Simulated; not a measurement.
# GeCl2 (model cell, started as fluorite): following an unstable mode, part 2 of 2

Which phase does GeCl2 (model cell, started as fluorite) fall into along its unstable mode, and how much energy does it gain?

DFT PBEsol, scalar-relativistic, plane waves, PAW.

So far, highest frequency on the path or at a solved wavevector (cm⁻¹): step 2 (phonons on a q mesh) 234. Also lowest frequency on the path (cm⁻¹): step 2 -82.6.

The structure was built from a prototype and need not be the compound's stable phase.

## 4. The mode frozen in, largest atomic shift 0.22 Å

The atoms are moved along the unstable eigenvector, the largest shift by 0.22 Å, with the cell fixed.

Contents of input.yaml:

```yaml
crystal:
  lattice:
    - [0.0, -3.2449479433, -3.2449479433]
    - [0.0, 3.2449479433, -3.2449479433]
    - [12.9797917732, 0.0, 0.0]
  atoms:
    - { symbol: Ge, position: [0.5, 0.5, 0.75] }
    - { symbol: Ge, position: [0.5, 0.5, 0.25] }
    - { symbol: Ge, position: [0.0338988489, -0.0338988489, 0.5] }
    - { symbol: Ge, position: [-0.0338988489, 0.0338988489, 0.0] }
    - { symbol: Cl, position: [0.0106653262, 0.4770159907, 0.875] }
    - { symbol: Cl, position: [-0.0106653262, 0.5229840093, 0.375] }
    - { symbol: Cl, position: [0.4770159907, 0.0106653262, 0.625] }
    - { symbol: Cl, position: [0.5229840093, -0.0106653262, 0.125] }
    - { symbol: Cl, position: [0.0106653262, 0.4770159907, 0.125] }
    - { symbol: Cl, position: [-0.0106653262, 0.5229840093, 0.625] }
    - { symbol: Cl, position: [0.5229840093, -0.0106653262, 0.875] }
    - { symbol: Cl, position: [0.4770159907, 0.0106653262, 0.375] }
kpoints:
  mp_grid: { grid: [6, 6, 2] }
hamiltonian:
  xc: pbesol
scf:
  occupations: { method: gaussian, width: 0.02 }
output:
  forces: true
  stress: true
  eigenvalues: true
```

Run with:

```console
$ dft run input.yaml --threads 4 --pin off --max-ram 7168MiB --backend cpu --events-out ev --progress --plain --runs-dir out
```

Numbers of over 12 decimals in the logs are rounded to 6 here.

Log:

```text
[...]
Crystal: 12 atoms, lattice volume = 273.346 Å³
Basis set: ecut = 420 eV, 5363 PW (Γ), exchange–correlation on 64×64×180 points (8 copies of the dense FFT grid, shifted against one another)
Bands: 68, of which v1, the nominal top of the filled ones, is band 56 counted from 1 (55 counted from 0)
Symmetry: 8 space group operations
[...]
k-points: 26 of 72
[...]
k-point 0: bands = [... 52 lower, 3.3796, 3.6350, 3.6719, 4.0082, 6.6338, 6.9028, 7.0143, 7.2156, ... 5 higher]
  k-point 1: bands = [... 52 lower, 3.5629, 3.5629, 3.6619, 3.6619, 6.8247, 6.8247, 7.1882, 7.1882, ... 5 higher]
  k-point 2: bands = [... 52 lower, 3.4562, 3.7205, 3.8874, 3.9502, 6.9856, 7.1961, 7.2950, 7.4073, ... 5 higher]
  k-point 25: bands = [... 52 lower, 3.9434, 3.9434, 3.9814, 3.9814, 7.7258, 7.7258, 7.9585, 7.9585, ... 5 higher]
[key lines of the parts left out:]
SCF converged after 7 iterations
Free energy (F): -25508.230606 eV
Fermi energy:    5.536531 eV
P = ⅓ Tr σ = 0.8012 GPa (8.012 kbar)
```

Run time: 4.9 s. Hardware: 4 threads of Arm Neoverse V2, shared host; peak memory 0.92 GiB; 19 s of CPU time.

This step gave:

* pressure: 0.8012 GPa
* gap on the k-mesh: 2.195 eV
* energy from the undistorted cell: -4.408 meV/atom

The energy, extrapolated to zero smearing, is -4.41 meV/atom against the undistorted cell.

The run ends at a pressure of 0.80 GPa, with forces up to 0.12 eV/Å.

## 5. Energy along the mode, all amplitudes (two of the runs are shown above)

An imaginary frequency means negative curvature, so the energy should fall and then rise again as anharmonic terms take over.

Numbers from this step:

| Property | Result |
| --- | --- |
| depth at the lowest point sampled | 4.408 meV/atom |
| largest atomic shift at that point | 0.22 Å |

The energy from the parent by largest atomic shift:

| largest atomic shift (Å) | energy from the parent (meV/atom) |
| --- | --- |
| 0.000 | 0 |
| 0.040 | -0.334 |
| 0.080 | -1.25 |
| 0.140 | -3.16 |
| 0.220 | -4.41 |
| 0.320 | 2.44 |
| 0.450 | 39.0 |

Displacement at unit largest shift by atom:

| atom | x (Å) | y (Å) | z (Å) | size |
| --- | --- | --- | --- | --- |
| Ge1 | 0.00 | 0.00 | 0.00 | 0.00 |
| Ge2 | 0.00 | 0.00 | 0.00 | 0.00 |
| Ge3 | 0.00 | -1.00 | 0.00 | 1.00 |
| Ge4 | 0.00 | 1.00 | 0.00 | 1.00 |
| Cl5 | 0.00 | -0.50 | 0.18 | 0.53 |
| Cl6 | 0.00 | 0.50 | -0.18 | 0.53 |
| Cl7 | 0.00 | 0.50 | 0.18 | 0.53 |
| Cl8 | 0.00 | -0.50 | -0.18 | 0.53 |
| Cl9 | 0.00 | -0.50 | 0.18 | 0.53 |
| Cl10 | 0.00 | 0.50 | -0.18 | 0.53 |
| Cl11 | 0.00 | -0.50 | -0.18 | 0.53 |
| Cl12 | 0.00 | 0.50 | 0.18 | 0.53 |

The lowest of the steps tried is at 0.22 Å, 4.41 meV/atom below the parent; the bottom of the well need not coincide with a step.

## 6. Relaxing from the distorted cell

Starting from the lowest point found, all atoms and the cell are let go, so that strain and other modes of the same symmetry can join in.

input.yaml, as its differences from that of step 4:

```diff
@@ -23,3 +23,3 @@
 scf:
-  occupations: { method: gaussian, width: 0.02 }
+  occupations: { method: fixed }
 output:
@@ -28 +28,6 @@
   eigenvalues: true
+relax:
+  adjacent_minimum: "off"
+  f_tol: 0.002
+  max_steps: 120
+  cell: { stress_tol: 0.03 }
```

Log:

```text
[...]
Crystal: 12 atoms, lattice volume = 273.346 Å³
Basis set: ecut = 420 eV, 5363 PW (Γ), exchange–correlation on 64×64×180 points (8 copies of the dense FFT grid, shifted against one another)
Bands: 68, of which v1, the nominal top of the filled ones, is band 56 counted from 1 (55 counted from 0)
Symmetry: 8 space group operations
[...]
k-points: 26 of 72
[...]
SCF iter   1: F=—  HF=-25508.255673 eV  |F-HF|=—  |Δ(HF+E_count)|=         —  Δρ=4.40e-3  dr2=7.85e-2  ethr=1.77e-3  ⟨swp⟩=4.6  Hψ=5535  notcnv=0  defer=219
[...]
SCF iter   7: F=-25508.230607 eV  HF=-25508.230606 eV  |F-HF|=1.70e-7  |Δ(HF+E_count)|=   4.40e-6  Δρ=4.49e-6  dr2=8.42e-8  ethr=8.93e-11  ⟨swp⟩=9.2  Hψ=9976  notcnv=0
SCF 1 converged in 7 iterations: F = -25508.230607 eV  dr2 = 8.42e-8
[...]
relax step   1: F+E_penalty+E_count = -25508.23060650 eV  Δ(F+E_penalty+E_count) = +0.000e0 eV  max|allowed force component| = 1.037e-1 eV/Å  Δτ_max = 0.0000 Å  P = +0.801 GPa  Ω = 273.346 Å³  (7 SCF iters, dr2 threshold 1.00e-7 eV, accepted)
Crystal: 12 atoms, lattice volume = 281.162 Å³
Basis set: ecut = 420 eV, 5499 PW (Γ), exchange–correlation on 64×64×180 points (8 copies of the dense FFT grid, shifted against one another)
[...]
iter 1 solved again at ethr=4.01e-5 eV; its pass at ethr=3.10e-3 eV (dr2=4.49e-2 eV) is discarded
[...]
SCF iter   6: F=-25508.229896 eV  HF=-25508.229894 eV  |F-HF|=2.21e-6  |Δ(HF+E_count)|=   6.47e-6  Δρ=1.45e-5  dr2=8.88e-7  ethr=1.07e-9  ⟨swp⟩=9.2  Hψ=8585  notcnv=0
SCF 2 converged in 6 iterations: F = -25508.229896 eV  dr2 = 8.88e-7
relax step   2: F+E_penalty+E_count = -25508.22989637 eV  Δ(F+E_penalty+E_count) = +7.101e-4 eV  max|allowed force component| = 1.842e-1 eV/Å  Δτ_max = 0.0760 Å  P = -0.362 GPa  Ω = 281.162 Å³  energy of the carried Pulay correction = -4.435e-4 eV  (6 SCF iters, dr2 threshold 1.20e-6 eV, rejected (line search))
Crystal: 12 atoms, lattice volume = 278.119 Å³
Basis set: ecut = 420 eV, 5435 PW (Γ), exchange–correlation on 64×64×180 points (8 copies of the dense FFT grid, shifted against one another)
[...]
SCF iter  10: F=-25508.258625 eV  HF=-25508.258625 eV  |F-HF|=7.28e-12  |Δ(HF+E_count)|=  1.75e-10  Δρ=5.29e-8  dr2=7.09e-12  ethr=1.00e-12  ⟨swp⟩=9.7  Hψ=8381  notcnv=0
SCF 3 converged in 10 iterations: F = -25508.258625 eV  dr2 = 7.09e-12
relax step   3: F+E_penalty+E_count = -25508.25862513 eV  Δ(F+E_penalty+E_count) = -2.802e-2 eV  max|allowed force component| = 6.013e-2 eV/Å  Δτ_max = 0.0380 Å  P = +0.037 GPa  Ω = 278.119 Å³  energy of the carried Pulay correction = -2.723e-4 eV  (10 SCF iters, accepted)
[...]
relax step   4: F+E_penalty+E_count = -25508.26196710 eV  Δ(F+E_penalty+E_count) = -3.342e-3 eV  max|allowed force component| = 1.066e-2 eV/Å  Δτ_max = 0.0510 Å  P = +0.042 GPa  Ω = 278.987 Å³  energy of the carried Pulay correction = -3.213e-4 eV  (6 SCF iters, dr2 threshold 2.26e-7 eV, accepted)
[...]
relax step   5: F+E_penalty+E_count = -25508.26224569 eV  Δ(F+E_penalty+E_count) = -2.786e-4 eV  max|allowed force component| = 1.083e-3 eV/Å  Δτ_max = 0.0147 Å  P = -0.001 GPa  Ω = 279.429 Å³  energy of the carried Pulay correction = -3.462e-4 eV  (6 SCF iters, dr2 threshold 1.01e-8 eV, accepted)
[...]
relax step   6: F+E_penalty+E_count = -25508.26227643 eV  Δ(F+E_penalty+E_count) = -3.074e-5 eV  max|allowed force component| = 2.754e-3 eV/Å  Δτ_max = 0.0063 Å  P = +0.003 GPa  Ω = 279.448 Å³  energy of the carried Pulay correction = -3.473e-4 eV  (8 SCF iters, accepted)
[...]
relax step   7: F+E_penalty+E_count = -25508.26229624 eV  Δ(F+E_penalty+E_count) = -1.980e-5 eV  max|allowed force component| = 2.842e-3 eV/Å  Δτ_max = 0.0040 Å  P = -0.003 GPa  Ω = 279.482 Å³  energy of the carried Pulay correction = -3.493e-4 eV  (7 SCF iters, dr2 threshold 4.74e-10 eV, accepted)
[...]
relax step   8: F+E_penalty+E_count = -25508.26231477 eV  Δ(F+E_penalty+E_count) = -1.853e-5 eV  max|allowed force component| = 9.570e-4 eV/Å  Δτ_max = 0.0040 Å  P = +0.001 GPa  Ω = 279.405 Å³  energy of the carried Pulay correction = -3.449e-4 eV  (7 SCF iters, dr2 threshold 5.05e-10 eV, accepted)
[...]
SCF iter   8: F=-25508.262667 eV  HF=-25508.262667 eV  |F-HF|=0.00e0  |Δ(HF+E_count)|=  3.57e-10  Δρ=3.53e-8  dr2=5.89e-12  ethr=1.00e-12  ⟨swp⟩=10.1  Hψ=8403  notcnv=0
SCF 9 converged in 8 iterations: F = -25508.262667 eV  dr2 = 5.89e-12
relax step   9: F+E_penalty+E_count = -25508.26266718 eV  Δ(F+E_penalty+E_count) = -3.524e-4 eV  max|allowed force component| = 9.103e-4 eV/Å  Δτ_max = 0.0000 Å  P = +0.001 GPa  Ω = 279.405 Å³  stress off target by 3.88e-3 GPa  SCF on the basis re-selected at this cell (its energy is not comparable with the rows above)  (8 SCF iters)
basis re-selected at this cell: Δ(F+E_penalty+E_count) = -3.524e-4 eV, ΔP = -0.000 GPa vs the last step (what re-selecting the basis moved, of the pressure what is left beyond the Pulay correction that the steps carried, after the strain that the cell walked since its last selection, with what the two solves' SCF thresholds leave and, on support functions, any second-order correction that the steps lacked; it is no m [...]
SCF converged after 8 iterations
Free energy (F): -25508.262667 eV
[...]
Internal energy: -25508.262667 eV  (E = F + TS)
E sigma→0 (E₀):  -25508.262667 eV
Fermi energy:    4.157353 eV
[...]
--- Forces (eV/Å), atoms counted from 1 ---
  atom   1  Ge     0.00000000     0.00000000     0.00000000
  atom   2  Ge     0.00000000     0.00000000     0.00000000
  atom   3  Ge     0.00000000     0.00091030     0.00000000
  atom   4  Ge     0.00000000    -0.00091030     0.00000000
  atom   5  Cl     0.00044829     0.00025229     0.00045360
  atom   6  Cl     0.00044829    -0.00025229    -0.00045360
  atom   7  Cl    -0.00044829    -0.00025229     0.00045360
  atom   8  Cl    -0.00044829     0.00025229    -0.00045360
  atom   9  Cl    -0.00044829     0.00025229     0.00045360
  atom  10  Cl    -0.00044829    -0.00025229    -0.00045360
  atom  11  Cl     0.00044829     0.00025229    -0.00045360
  atom  12  Cl     0.00044829    -0.00025229     0.00045360
  max |Σ_I F_I| component: 8.67e-19 eV/Å
--- Stress (GPa, compression-positive) ---
        0.003878       0.000000       0.000000
        0.000000       0.001265       0.000000
        0.000000       0.000000      -0.002387
  P = ⅓ Tr σ = 0.0009 GPa (0.009 kbar)
--- Band table (eV; the first three rows and the last of 26) ---
  k-point 0: bands = [... 52 lower, 3.1306, 3.3053, 3.4449, 3.7981, 6.2909, 6.6617, 6.7013, 7.0183, ... 8 higher]
  k-point 1: bands = [... 52 lower, 3.2783, 3.2783, 3.4366, 3.4366, 6.4950, 6.4950, 6.9446, 6.9446, ... 8 higher]
  k-point 2: bands = [... 52 lower, 3.2105, 3.3860, 3.6492, 3.7437, 6.6655, 6.9270, 7.0630, 7.1266, ... 8 higher]
  k-point 25: bands = [... 52 lower, 3.6217, 3.6217, 3.7102, 3.7102, 7.3992, 7.3992, 7.6483, 7.6483, ... 8 higher]
--- Relaxed structure (8 steps of the walk, 7 accepted, 1 SCFs on fresh bases) ---
  F+E_penalty+E_count = -25508.26266718 eV   max|allowed force component| = 9.103e-4 eV/Å   (the final SCF, on the basis selected at the relaxed cell)
  cell:  # Å, volume = 279.4053 Å³
    - [0.0, -3.300214, -3.262309]
    - [0.0, 3.300214, -3.262309]
    - [12.975898, 0.0, 0.0]
  atoms:
    - { symbol: Ge, position: [0.5, 0.5, 0.750000] }
    - { symbol: Ge, position: [0.5, 0.5, 0.25] }
    - { symbol: Ge, position: [0.051912, -0.051912, 0.5] }
    - { symbol: Ge, position: [-0.051912, 0.051912, 0] }
    - { symbol: Cl, position: [0.00596348, 0.484280, 0.873614] }
    - { symbol: Cl, position: [-0.00596348, 0.515720, 0.373614] }
    - { symbol: Cl, position: [0.484280, 0.00596348, 0.626386] }
    - { symbol: Cl, position: [0.515720, -0.00596348, 0.126386] }
    - { symbol: Cl, position: [0.00596348, 0.484280, 0.126386] }
    - { symbol: Cl, position: [-0.00596348, 0.515720, 0.626386] }
    - { symbol: Cl, position: [0.515720, -0.00596348, 0.873614] }
    - { symbol: Cl, position: [0.484280, 0.00596348, 0.373614] }
```

Run time: 55 s. Hardware: 4 threads; peak memory 0.99 GiB; 3.6 min of CPU time.

Step by step:

| step | energy less that of the first step (eV) | largest force component (eV/Å) | pressure (GPa) | volume (Å³) |
| --- | --- | --- | --- | --- |
| 1 | 0.0000 | 0.1037 | 0.80 | 273.35 |
| 2 | 0.0007 | 0.1842 | -0.36 | 281.16 |
| 3 | -0.0280 | 0.0601 | 0.04 | 278.12 |
| 4 | -0.0314 | 0.0107 | 0.04 | 278.99 |
| 5 | -0.0316 | 0.0011 | 0.00 | 279.43 |
| 6 | -0.0317 | 0.0028 | 0.00 | 279.45 |
| 7 | -0.0317 | 0.0028 | 0.00 | 279.48 |
| 8 | -0.0317 | 0.0010 | 0.00 | 279.41 |
| 9* | -0.0321 | 0.0009 | 0.00 | 279.41 |

Relaxation steps marked * repeat the geometry before them on a plane-wave basis chosen anew for their cell, so energy and pressure can jump there. Relaxation step 2 was tried and not accepted.

The run keeps the 8 symmetry operations that it works with, so distortions that break them were not tested.

```
conventional cell, symmetrised  before   after  change
                         a (Å)   6.490   6.525  +0.5 %
                         b (Å)   6.490   6.600  +1.7 %
                         c (Å)  12.980  12.976  -0.0 %
              volume (Å³/atom)   22.78   23.28  +2.2 %
```

The atoms that moved most (Å, as changes of fractional coordinates times the final cell):

```
atom      dx      dy      dz  length
 Ge4   0.000   0.119   0.000   0.119
 Ge3   0.000  -0.119   0.000   0.119
 Cl5  -0.018   0.039  -0.008   0.044
Cl11  -0.018   0.039   0.008   0.044
 Cl7   0.018  -0.039  -0.008   0.044
Cl10   0.018  -0.039   0.008   0.044
 Cl9   0.018   0.039  -0.008   0.044
 Cl8   0.018   0.039   0.008   0.044
```

Final coordinates:

```cif
data_structure
_symmetry_space_group_name_H-M 'P 1'
_symmetry_Int_Tables_number 1
_cell_length_a 4.6405
_cell_length_b 4.6405
_cell_length_c 12.9759
_cell_angle_alpha 90.000
_cell_angle_beta 90.000
_cell_angle_gamma 90.662
_cell_volume 279.41
loop_
_atom_site_label
_atom_site_type_symbol
_atom_site_fract_x
_atom_site_fract_y
_atom_site_fract_z
_atom_site_occupancy
Ge1 Ge 0.50000 0.50000 0.75000 1
Ge2 Ge 0.50000 0.50000 0.25000 1
Ge3 Ge 0.05191 0.94809 0.50000 1
Ge4 Ge 0.94809 0.05191 0.00000 1
Cl5 Cl 0.00596 0.48428 0.87361 1
Cl6 Cl 0.99404 0.51572 0.37361 1
Cl7 Cl 0.48428 0.00596 0.62639 1
Cl8 Cl 0.51572 0.99404 0.12639 1
Cl9 Cl 0.00596 0.48428 0.12639 1
Cl10 Cl 0.99404 0.51572 0.62639 1
Cl11 Cl 0.51572 0.99404 0.87361 1
Cl12 Cl 0.48428 0.00596 0.37361 1
```

Numbers from this step:

```yaml
pressure: 9.19e-4 GPa
gap_on_the_k_mesh: 2.134 eV
volume_per_atom: 23.28 Å³
```

The distorted start has space group Cmcm; the relaxation ends in Cmcm.

## 7. What came out

```yaml
unstable_mode_of_the_parent: q = (0, 0.25, 0.25), 79i cm⁻¹
depth_at_the_lowest_point_sampled: 4.41 meV/atom
largest_atomic_shift_at_that_point: 0.22 Å
space_group_reached_within_0p01_a: Cmcm
energy_gained_over_the_parent_first_relaxation_on_the_mesh_of_the_frozen_mode: 7.08 meV/atom
volume_per_atom_phase_reached: 23.3 Å³
gap_on_the_k_mesh_phase_reached: 2.13 eV
```

What this shows: Along this mode the structure falls into Cmcm, 7.08 meV/atom below the parent. At the parent's cell the well is 4.408 meV/atom deep on the steps tried, with its lowest point at a shift of 0.22 Å. Relaxing atoms and cell changes the gain by +2.67 meV/atom against the lowest step (energies at zero smearing). The modes of the phase reached were not computed on this path. Of the 6 patterns followed to their end from this parent, this one ends 111 meV/atom above the lowest, P4_12_12. Each path keeps the symmetry of its pattern, so a lower phase may lie along a pattern not tried. The program warns that the interpolation holds no quadrupole term, so branches close to Γ can be off in this crystal. The starting cell was built on a prototype and not taken from a measurement, so the phase need not exist.

[Logs are printed without paths, hosts, clocks, repeated set-up lines and the standing remarks that a program may print on its own settings, such as how far it seeks lower states.]

[Hosts, paths, dates, database ids (printed as entryN), source tags and the programs' standing remarks are cut or masked in the printed files.]
